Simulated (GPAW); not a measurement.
## Cl/Rh(111): work function by functional and basis

Wanted: work functions and dipole of Cl/Rh(111), with the cost of each level.

Main program and level: GPAW 26.7.0; GPAW, PAW setups; slab in vacuum, relaxation, in the first sound run; inputs show where later runs differ.

## 1. The structure

The cell holds 5 atoms: 4 Rh and 1 Cl. Cell: a = 2.687 Å, b = 2.687 Å, c = 22.559 Å, α = 90.0°, β = 90.0°, γ = 60.0°. Vacuum lies along c.

## 2. Relaxation

Forces are removed first; all later runs use this geometry. The lowest 2 atoms are held at bulk positions and keep their forces.

Contents of run.py:

```python
import json
import numpy as np
from ase import Atoms
from ase.constraints import FixAtoms
from ase.optimize import BFGS
from gpaw import GPAW, PW

slab = Atoms(
    ['Rh', 'Rh', 'Rh', 'Rh', 'Cl'],
    positions=[
        [0.00000, 0.00000, 7.00000],
        [1.34350, 0.77567, 9.19393],
        [2.68701, 1.55134, 11.38786],
        [0.00000, 0.00000, 13.58179],
        [1.34350, 0.77567, 15.55904]],
    cell=[[2.68701, 0.0, 0.0], [1.3435, 2.32702, 0.0], [0.0, 0.0, 22.55904]],
    pbc=[True, True, False])

slab.calc = GPAW(mode=PW(400), xc='PBE', kpts={'size': (13, 13, 1), 'gamma': True},
                 occupations={'name': 'fermi-dirac', 'width': 0.1}, nbands='160%',
                 convergence={'density': 1e-05}, maxiter=200,
                 poissonsolver={'dipolelayer': 'xy'},
                 symmetry={'tolerance': 1e-3, 'extra_ids': [1, 1, 0, 0, 0]}, txt='slab.txt')
result = {}
slab.set_constraint(FixAtoms([0, 1]))
path = []
opt = BFGS(slab, maxstep=0.2)
opt.attach(lambda: path.append((slab.get_potential_energy(), slab.positions.tolist(), slab.get_forces().tolist())))
result['relaxed'] = bool(opt.run(fmax=0.03, steps=40))
result['path'] = path
energy = slab.get_potential_energy()
fermi = slab.calc.get_fermi_level()
v = slab.calc.get_electrostatic_potential().mean((0, 1)) - fermi
n = slab.calc.get_pseudo_density().mean((0, 1))
L = slab.cell[2, 2]
z = np.arange(len(v)) * L / len(v)
low, high = slab.positions[:, 2].min(), slab.positions[:, 2].max()
below, above = np.interp([low - 4.8, high + 4.8], z, v)
slopes = [np.interp(x, z, np.gradient(v, z)) for x in (low - 4.8, high + 4.8)]
eps = np.array([[slab.calc.get_eigenvalues(k, s) for k in range(len(slab.calc.get_ibz_k_points()))]
                for s in range(slab.calc.get_number_of_spins())]) - fermi
top, bottom = eps[eps < 0].max(), eps[eps > 0].min()
dipole = slab.get_dipole_moment()[2]
print(f'energy {energy:.4f} eV, Fermi level {fermi:.4f} eV, dipole {dipole:.5f} e A')
print(f'potential 4.8 A off the faces, from the Fermi level: lower {below:.4f} eV, upper {above:.4f} eV')
print(f'slope of the potential there: lower {slopes[0]:.5f}, upper {slopes[1]:.5f} eV/A')
print(f'nearest levels on the mesh: {top:.4f} and {bottom:.4f} eV')
print('magnetic moment', round(slab.get_magnetic_moment(), 3))
result.update(energy=energy, fermi=fermi, dipole=dipole, below=below, above=above, slopes=slopes, edges=[top, bottom],
              z=z.tolist(), v=v.tolist(), n=n.tolist(), positions=slab.positions.tolist(),
              forces=slab.get_forces(apply_constraint=False).tolist(), moments=slab.get_magnetic_moments().tolist())
json.dump(result, open('result.json', 'w'))
```

On the command line:

```console
> OMP_NUM_THREADS=1 OPENBLAS_NUM_THREADS=1 python run.py
```

Output:

```text
Step          Energy          fmax
BFGS:    0      -29.051953        0.721592
BFGS:    1      -29.062996        0.619730
BFGS:    2      -29.087164        0.277659
BFGS:    3      -29.090550        0.235386
BFGS:    4      -29.095816        0.290373
BFGS:    5      -29.098746        0.241899
BFGS:    6      -29.100590        0.168880
BFGS:    7      -29.102321        0.244582
BFGS:    8      -29.104518        0.272173
BFGS:    9      -29.106889        0.226033
BFGS:   10      -29.108921        0.118087
BFGS:   11      -29.109713        0.043904
BFGS:   12      -29.109826        0.007364
energy -28.9944 eV, Fermi level 2.8865 eV, dipole -0.00168 e A
potential 4.8 A off the faces, from the Fermi level: lower 5.1316 eV, upper 5.1781 eV
slope of the potential there: lower -0.00034, upper 0.00032 eV/A
nearest levels on the mesh: -0.0468 and 0.0072 eV
magnetic moment 0.0
```

It took 22 min on 1 thread of Arm Neoverse V2, shared host; peak memory 0.22 GiB.

This run has no spin polarisation, although Rh can carry a moment.

Relaxation path:

```csv
step,energy less that of the first step (eV),largest force (eV/Å)
1,0.0000,0.7216
2,-0.0112,0.6197
3,-0.0363,0.2777
4,-0.0401,0.2354
5,-0.0461,0.2904
6,-0.0495,0.2419
7,-0.0515,0.1689
8,-0.0532,0.2446
9,-0.0550,0.2722
10,-0.0568,0.2260
11,-0.0583,0.1181
12,-0.0588,0.0439
13,-0.0589,0.0074
```

The atoms that moved most (Å):

```csv
atom,dx,dy,dz,length
Cl5,0.000,0.000,0.204,0.204
Rh4,0.000,0.000,0.031,0.031
Rh3,0.000,0.000,0.025,0.025
```

The relaxed structure:

```
Rh Cl
1.0
     2.68701    0.00000    0.00000
     1.34350    2.32702    0.00000
     0.00000    0.00000   22.55904
Rh Cl
4 1
Direct
  0.00000 0.00000 0.31030
  0.33333 0.33333 0.40755
  0.66667 0.66667 0.50592
  0.00000 0.00000 0.60342
  0.33333 0.33333 0.69876
```

This step gave:

| Property | Result |
| --- | --- |
| dipole along the normal | -0.001679 e·Å |
| levels nearest the Fermi level on the mesh | -0.04684, 0.007249 eV from the Fermi level |
| upper work function | 5.178 eV |
| lower work function | 5.132 eV |

The electrostatic potential energy of an electron (without an applied field's), less the Fermi level, planar mean oscillates, so the rows of the table below give means over windows of 2.26 Å about each position, cut where the curve ends. Its maxima inside the range that stand out by 2 % of the span (Å: eV): 8.1: -0.653, 10.3: -0.637, 12.6: -0.782, 14.8: -0.261. Its minima: 7.0: -25.8, 9.2: -26.1, 11.4: -26.2, 13.6: -26.1, 15.8: -27.7.

Table of electrostatic potential energy of an electron (without an applied field's), less the Fermi level, planar mean by z; means over each step:

```csv
z (Å),"electrostatic potential energy of an electron (without an applied field's), less the Fermi level, planar mean (eV)"
1.13,5.13
3.39,5.12
5.65,-0.411
7.91,-12.0
10.17,-12.0
12.43,-12.1
14.69,-11.9
16.95,-0.941
19.21,5.17
21.47,5.18
```

The pseudo valence density, planar mean by z:

```csv
z (Å),"pseudo valence density, planar mean (e/Å³)"
0.00,0
0.64,0
1.29,0
1.72,0
2.36,1.3e-5
3.01,6.2e-5
3.65,3.5e-4
4.30,0.00187
4.73,0.00579
5.37,0.0323
6.02,0.201
6.66,1.46
7.30,1.61
7.95,0.350
8.38,0.407
9.02,2.23
9.67,0.941
10.31,0.311
10.96,0.998
11.39,2.60
12.03,0.609
12.68,0.351
13.32,1.68
13.97,1.40
14.39,0.386
15.04,0.423
15.68,0.692
16.33,0.523
16.97,0.0736
17.62,0.00766
18.05,0.00175
18.69,2.0e-4
19.34,2.8e-5
19.98,0
20.63,3.1e-6
21.06,0
21.70,0
22.34,0
```

The relaxation lowered the energy of the cell by 0.0589 eV (energies extrapolated to zero smearing; the optimiser's log prints free energies). The largest force left on a free atom is 0.0074 eV/Å.

## 3. Plane waves, PBE

With the geometry fixed, the planar mean of the potential gives the vacuum level on each side.

This step: GPAW, PAW setups; slab in vacuum (GPAW 26.7.0).

Changes to run.py since step 2:

```diff
@@ -3,4 +3,2 @@
 from ase import Atoms
-from ase.constraints import FixAtoms
-from ase.optimize import BFGS
 from gpaw import GPAW, PW
@@ -12,5 +10,5 @@
         [1.34350, 0.77567, 9.19393],
-        [2.68701, 1.55134, 11.38786],
-        [0.00000, 0.00000, 13.58179],
-        [1.34350, 0.77567, 15.55904]],
+        [2.68701, 1.55134, 11.41296],
+        [0.00000, -0.00000, 13.61252],
+        [1.34350, 0.77567, 15.76345]],
     cell=[[2.68701, 0.0, 0.0], [1.3435, 2.32702, 0.0], [0.0, 0.0, 22.55904]],
@@ -22,10 +20,4 @@
                  poissonsolver={'dipolelayer': 'xy'},
-                 symmetry={'tolerance': 1e-3, 'extra_ids': [1, 1, 0, 0, 0]}, txt='slab.txt')
+                 symmetry={'tolerance': 1e-3}, txt='slab.txt')
 result = {}
-slab.set_constraint(FixAtoms([0, 1]))
-path = []
-opt = BFGS(slab, maxstep=0.2)
-opt.attach(lambda: path.append((slab.get_potential_energy(), slab.positions.tolist(), slab.get_forces().tolist())))
-result['relaxed'] = bool(opt.run(fmax=0.03, steps=40))
-result['path'] = path
 energy = slab.get_potential_energy()
```

Output:

```text
energy -28.9944 eV, Fermi level 2.8864 eV, dipole -0.00165 e A
potential 4.8 A off the faces, from the Fermi level: lower 5.1314 eV, upper 5.1785 eV
slope of the potential there: lower -0.00035, upper 0.00038 eV/A
nearest levels on the mesh: -0.0469 and 0.0072 eV
magnetic moment 0.0
```

It took 1.7 min on 1 thread; peak memory 0.21 GiB.

Numbers from this step:

- dipole along the normal: -0.001653 e·Å
- levels nearest the Fermi level on the mesh: -0.04688, 0.007212 eV from the Fermi level
- upper work function: 5.179 eV
- lower work function: 5.131 eV

The electrostatic potential energy of an electron (without an applied field's), less the Fermi level, planar mean oscillates, so the rows of the table below give means over windows of 2.26 Å about each position, cut where the curve ends. Its maxima inside the range that stand out by 2 % of the span (Å: eV): 8.1: -0.653, 10.3: -0.637, 12.6: -0.782, 14.8: -0.261. Its minima: 7.0: -25.8, 9.2: -26.1, 11.4: -26.2, 13.6: -26.1, 15.8: -27.7.

Table of electrostatic potential energy of an electron (without an applied field's), less the Fermi level, planar mean by z; means over each step:

```csv
z (Å),"electrostatic potential energy of an electron (without an applied field's), less the Fermi level, planar mean (eV)"
1.13,5.13
3.39,5.12
5.65,-0.411
7.91,-12.0
10.17,-12.0
12.43,-12.1
14.69,-11.9
16.95,-0.941
19.21,5.17
21.47,5.18
```

Table of pseudo valence density, planar mean by z:

z (Å), pseudo valence density, planar mean (e/Å³) and a bar from the least value:
```
     0.00       0.00 
     0.64       0.00 
     1.29       0.00 
     1.72       0.00 
     2.36       0.00 
     3.01       0.00 
     3.65       0.00 
     4.30       0.00 
     4.73       0.01 
     5.37       0.03 
     6.02       0.20 ##
     6.66       1.46 #################
     7.30       1.61 ###################
     7.95       0.35 ####
     8.38       0.41 #####
     9.02       2.23 ##########################
     9.67       0.94 ###########
    10.31       0.31 ####
    10.96       1.00 ############
    11.39       2.60 ##############################
    12.03       0.61 #######
    12.68       0.35 ####
    13.32       1.68 ###################
    13.97       1.40 ################
    14.39       0.39 ####
    15.04       0.42 #####
    15.68       0.69 ########
    16.33       0.52 ######
    16.97       0.07 #
    17.62       0.01 
    18.05       0.00 
    18.69       0.00 
    19.34       0.00 
    19.98       0.00 
    20.63       0.00 
    21.06       0.00 
    21.70       0.00 
    22.34       0.00
```

The potential is flat to 3.8e-4 eV/Å where it is read, so the vacuum is wide enough.

## 4. Self-consistent run: xc = "vdW-DF2"

The same geometry under vdW-DF2, to see how far the functional moves the levels against the vacuum (the van der Waals functionals take revPBE setups).

Changes to run.py since step 3:

```diff
@@ -16,3 +16,3 @@
 
-slab.calc = GPAW(mode=PW(400), xc='PBE', kpts={'size': (13, 13, 1), 'gamma': True},
+slab.calc = GPAW(mode=PW(400), xc='vdW-DF2', kpts={'size': (13, 13, 1), 'gamma': True},
                  occupations={'name': 'fermi-dirac', 'width': 0.1}, nbands='160%',
```

Output:

```text
energy -410.0300 eV, Fermi level 2.7441 eV, dipole -0.00786 e A
potential 4.8 A off the faces, from the Fermi level: lower 5.4282 eV, upper 5.6559 eV
slope of the potential there: lower -0.00176, upper 0.00070 eV/A
nearest levels on the mesh: -0.0442 and 0.0002 eV
magnetic moment 0.0
```

Wall time 2.5 min (1 thread); peak memory 0.33 GiB.

This step gave:

| Item | Value |
| --- | --- |
| dipole along the normal | -0.007858 e·Å |
| levels nearest the Fermi level on the mesh | -0.04418, 2.06e-4 eV from the Fermi level |
| upper work function | 5.656 eV |
| lower work function | 5.428 eV |

The electrostatic potential energy of an electron (without an applied field's), less the Fermi level, planar mean oscillates, so the rows of the table below give means over windows of 2.26 Å about each position, cut where the curve ends. Its maxima inside the range that stand out by 2 % of the span (Å: eV): 8.1: -1.07, 10.3: -1.04, 12.6: -1.18, 14.8: -0.471. Its minima: 7.0: -25.8, 9.2: -26.0, 11.4: -26.1, 13.6: -26.0, 15.8: -27.5.

Table of electrostatic potential energy of an electron (without an applied field's), less the Fermi level, planar mean by z; means over each step:

```csv
z (Å),"electrostatic potential energy of an electron (without an applied field's), less the Fermi level, planar mean (eV)"
1.13,5.44
3.39,5.41
5.65,-0.321
7.91,-12.2
10.17,-12.1
12.43,-12.3
14.69,-11.9
16.95,-0.591
19.21,5.65
21.47,5.65
```

The pseudo valence density, planar mean oscillates, so the rows of the table below give means over windows of 2.15 Å about each position, cut where the curve ends. Its maxima inside the range that stand out by 2 % of the span (Å: e/Å³): 7.1: 2.49, 9.2: 2.59, 11.4: 2.61, 13.5: 2.53, 15.5: 0.745. Its minima: 8.2: 0.317, 10.3: 0.301, 12.5: 0.310, 14.6: 0.273.

The pseudo valence density, planar mean by z; means over each step:

```csv
z (Å),"pseudo valence density, planar mean (e/Å³)"
1.07,4.9e-6
3.22,4.7e-4
5.37,0.118
7.52,1.10
9.67,1.10
11.82,1.10
13.97,1.09
16.12,0.472
18.27,0.00508
20.42,8.5e-6
```

Force by atom:

```csv
atom,x (eV/Å),y (eV/Å),z (eV/Å),size
Rh1,0.00,0.00,-1.11,1.11
Rh2,0.00,0.00,0.01,0.01
Rh3,0.00,0.00,-0.01,0.01
Rh4,0.00,0.00,0.15,0.15
Cl5,0.00,0.00,0.96,0.96
```

The upper face's work function is 5.656 eV, against 5.179 eV in the first plane-wave PBE run at this geometry.

## 5. OptPBE vdW: xc = "optPBE-vdW"

The same geometry under optPBE-vdW, to see how far the functional moves the levels against the vacuum (the van der Waals functionals take revPBE setups).

Changes to run.py since step 4:

```diff
@@ -16,3 +16,3 @@
 
-slab.calc = GPAW(mode=PW(400), xc='vdW-DF2', kpts={'size': (13, 13, 1), 'gamma': True},
+slab.calc = GPAW(mode=PW(400), xc='optPBE-vdW', kpts={'size': (13, 13, 1), 'gamma': True},
                  occupations={'name': 'fermi-dirac', 'width': 0.1}, nbands='160%',
```

Output:

```text
energy -91.4618 eV, Fermi level 2.7605 eV, dipole -0.00523 e A
potential 4.8 A off the faces, from the Fermi level: lower 5.2873 eV, upper 5.4385 eV
slope of the potential there: lower -0.00062, upper 0.00041 eV/A
nearest levels on the mesh: -0.0451 and 0.0067 eV
magnetic moment 0.0
```

Elapsed: 2 min, on 1 thread; peak memory 0.33 GiB.

This step gave:

```yaml
dipole_along_the_normal: -0.005235 e·Å
levels_nearest_the_fermi_level_on_the_mesh: -0.04514, 0.006730 eV from the Fermi level
upper_work_function: 5.439 eV
lower_work_function: 5.287 eV
```

The upper face's work function is 5.439 eV, against 5.179 eV in the first plane-wave PBE run at this geometry.

## 6. Self-consistent run: xc = "revPBE"

The same geometry under revPBE, to see how far the functional moves the levels against the vacuum.

Changes to run.py since step 5:

```diff
@@ -16,3 +16,3 @@
 
-slab.calc = GPAW(mode=PW(400), xc='optPBE-vdW', kpts={'size': (13, 13, 1), 'gamma': True},
+slab.calc = GPAW(mode=PW(400), xc='revPBE', kpts={'size': (13, 13, 1), 'gamma': True},
                  occupations={'name': 'fermi-dirac', 'width': 0.1}, nbands='160%',
```

Output:

```text
energy -26.6555 eV, Fermi level 2.9768 eV, dipole -0.00341 e A
potential 4.8 A off the faces, from the Fermi level: lower 4.9791 eV, upper 5.0771 eV
slope of the potential there: lower -0.00038, upper 0.00033 eV/A
nearest levels on the mesh: -0.0465 and 0.0072 eV
magnetic moment 0.0
```

Elapsed: 1.9 min, on 1 thread; peak memory 0.22 GiB.

Numbers from this step:

| Quantity | Value |
| --- | --- |
| dipole along the normal | -0.003414 e·Å |
| levels nearest the Fermi level on the mesh | -0.04655, 0.007170 eV from the Fermi level |
| upper work function | 5.077 eV |
| lower work function | 4.979 eV |

The upper face's work function is 5.077 eV, against 5.179 eV in the first plane-wave PBE run at this geometry.

## 7. Self-consistent run: xc = "RPBE"

The same geometry under RPBE, to see how far the functional moves the levels against the vacuum.

Changes to run.py since step 6:

```diff
@@ -16,3 +16,3 @@
 
-slab.calc = GPAW(mode=PW(400), xc='revPBE', kpts={'size': (13, 13, 1), 'gamma': True},
+slab.calc = GPAW(mode=PW(400), xc='RPBE', kpts={'size': (13, 13, 1), 'gamma': True},
                  occupations={'name': 'fermi-dirac', 'width': 0.1}, nbands='160%',
```

Output:

```text
energy -26.0972 eV, Fermi level 2.9938 eV, dipole -0.00430 e A
potential 4.8 A off the faces, from the Fermi level: lower 4.9549 eV, upper 5.0786 eV
slope of the potential there: lower -0.00043, upper 0.00031 eV/A
nearest levels on the mesh: -0.0464 and 0.0074 eV
magnetic moment 0.0
```

The job ended after 1.8 min (1 thread; peak memory 0.22 GiB).

Numbers from this step:

* dipole along the normal: -0.004297 e·Å
* levels nearest the Fermi level on the mesh: -0.04640, 0.007431 eV from the Fermi level
* upper work function: 5.079 eV
* lower work function: 4.955 eV

The electrostatic potential energy of an electron (without an applied field's), less the Fermi level, planar mean oscillates, so the rows of the table below give means over windows of 2.26 Å about each position, cut where the curve ends. Its maxima inside the range that stand out by 2 % of the span (Å: eV): 8.1: -0.758, 10.3: -0.741, 12.6: -0.887, 14.8: -0.349. Its minima: 7.0: -25.9, 9.2: -26.1, 11.4: -26.2, 13.6: -26.2, 15.8: -27.8.

The electrostatic potential energy of an electron (without an applied field's), less the Fermi level, planar mean by z; means over each step:

```csv
z (Å),"electrostatic potential energy of an electron (without an applied field's), less the Fermi level, planar mean (eV)"
1.13,4.96
3.39,4.94
5.65,-0.552
7.91,-12.1
10.17,-12.0
12.43,-12.2
14.69,-12.0
16.95,-1.02
19.21,5.07
21.47,5.08
```

The upper face's work function is 5.079 eV, against 5.179 eV in the first plane-wave PBE run at this geometry.

## 8. Self-consistent run: xc = "LDA"

The same geometry under LDA, to see how far the functional moves the levels against the vacuum.

Changes to run.py since step 7:

```diff
@@ -16,3 +16,3 @@
 
-slab.calc = GPAW(mode=PW(400), xc='RPBE', kpts={'size': (13, 13, 1), 'gamma': True},
+slab.calc = GPAW(mode=PW(400), xc='LDA', kpts={'size': (13, 13, 1), 'gamma': True},
                  occupations={'name': 'fermi-dirac', 'width': 0.1}, nbands='160%',
```

Output:

```text
energy -35.2181 eV, Fermi level 2.5889 eV, dipole 0.00335 e A
potential 4.8 A off the faces, from the Fermi level: lower 5.5220 eV, upper 5.4245 eV
slope of the potential there: lower -0.00023, upper 0.00027 eV/A
nearest levels on the mesh: -0.0057 and 0.0040 eV
magnetic moment 0.0
```

Elapsed: 1.8 min, on 1 thread; peak memory 0.22 GiB.

Numbers from this step:

* dipole along the normal: 0.003353 e·Å
* levels nearest the Fermi level on the mesh: -0.005713, 0.004013 eV from the Fermi level
* upper work function: 5.425 eV
* lower work function: 5.522 eV

The upper face's work function is 5.425 eV, against 5.179 eV in the first plane-wave PBE run at this geometry.

(Part 1 of 2 ends here.)

[Logs are printed without paths, hosts, clocks, repeated set-up lines and the standing remarks that a program may print on its own settings, such as how far it seeks lower states.]

[Hosts, paths, dates, database ids (printed as entryN), source tags and the programs' standing remarks are cut or masked in the printed files.]
